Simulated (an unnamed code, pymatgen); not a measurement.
**What does WBrF look like in a diffractometer?**

Space group P4/nmm (no. 129, origin choice 1), a = 3.2198 Å, c = 10.0401 Å.

| site | atom | x | y | z |
| --- | --- | --- | --- | --- |
| 2c | W | 1/2 | 0 | 0.8300 |
| 2c | Br | 1/2 | 0 | 0.3114 |
| 2a | F | 0 | 0 | 0 |

The structure is made up (other elements in a known structure type) and was relaxed with DFT (PBE) in that symmetry; it need not be stable.

Q: Which lines appear with neutrons of λ = 1.909 Å between 5° and 90°, and how strong are they (lines of intensity 1 or more; no thermal factor)?

```tsv
2θ (°)	d (Å)	I	hkl
10.911	10.0401	89.7	001
21.922	5.0201	2.6	002
33.142	3.3467	17.3	003
36.277	3.0660	4.9	101
41.242	2.7102	73.4	102
44.701	2.5100	2.9	004
48.581	2.3203	4.2	103
49.573	2.2767	12.3	110
50.920	2.2204	22.5	111
54.818	2.0735	100.0	112
57.655	1.9796	67.1	104
60.936	1.8824	9.0	113
68.140	1.7038	1.0	105
68.945	1.6864	23.4	114
69.558	1.6734	23.2	006
72.725	1.6099	57.7	200
73.807	1.5896	11.2	201
77.018	1.5330	1.2	202
78.663	1.5060	29.5	115
80.009	1.4848	10.9	106
82.283	1.4508	16.5	203
83.439	1.4343	8.8	007
84.081	1.4254	2.7	211
87.198	1.3841	49.5	212
89.557	1.3551	4.4	204
```

The strongest lines are 112 at 54.82°, 001 at 10.91° and 102 at 41.24°. Calculated with pymatgen: kinematic powder neutron diffraction, constant wavelength, bound coherent scattering lengths of natural elements, Lorentz factor 1/(sin² θ cos θ), nuclear scattering alone.

Intensity goes as |F|² × multiplicity × Lorentz factor, with F = Σ b exp(−B s²) × Σ exp 2πi(hx + ky + lz) over the elements, s = sin θ/λ (b in fm):

| hkl | s (Å⁻¹) | W: b·T × phase sum | Br: b·T × phase sum | F: b·T × phase sum | abs F | m | L | I |
| --- | --- | --- | --- | --- | --- | --- | --- | --- |
| 112 | 0.241 | 4.86 × (1.07) | 6.79 × (1.43) | 5.65 × (2.00) | 26.3 | 8 | 5.3 | 100.0 |
| 001 | 0.050 | 4.86 × (0.96) | 6.79 × (-0.75) | 5.65 × (2.00) | 10.9 | 2 | 111.1 | 89.7 |
| 104 | 0.253 | 4.86 × (0.00-1.81i) | 6.79 × (0.00-2.00i) | 5.65 × (0.00) | 22.4 | 8 | 4.9 | 67.1 |

For 112, |F| is 76 % of what all atoms in phase would give; for 001 it is 31 %.

Measured cost of the runs behind these results (WBrF), all on 4 threads of Intel Xeon Platinum 8375C at 2.90GHz (Ice Lake), shared host:

| program | run | level | atoms | k-mesh | cutoff | wall time |
| --- | --- | --- | --- | --- | --- | --- |
| pymatgen | neutron powder pattern | – | – | – | – | 1.2 s |
| unnamed code | cell relaxation | PBE | 6 | 7×7×4 | 420 eV | 39 s |

[Logs are printed without paths, hosts, clocks, repeated set-up lines and the standing remarks that a program may print on its own settings, such as how far it seeks lower states.]

[A formula made up here can match a known compound.]
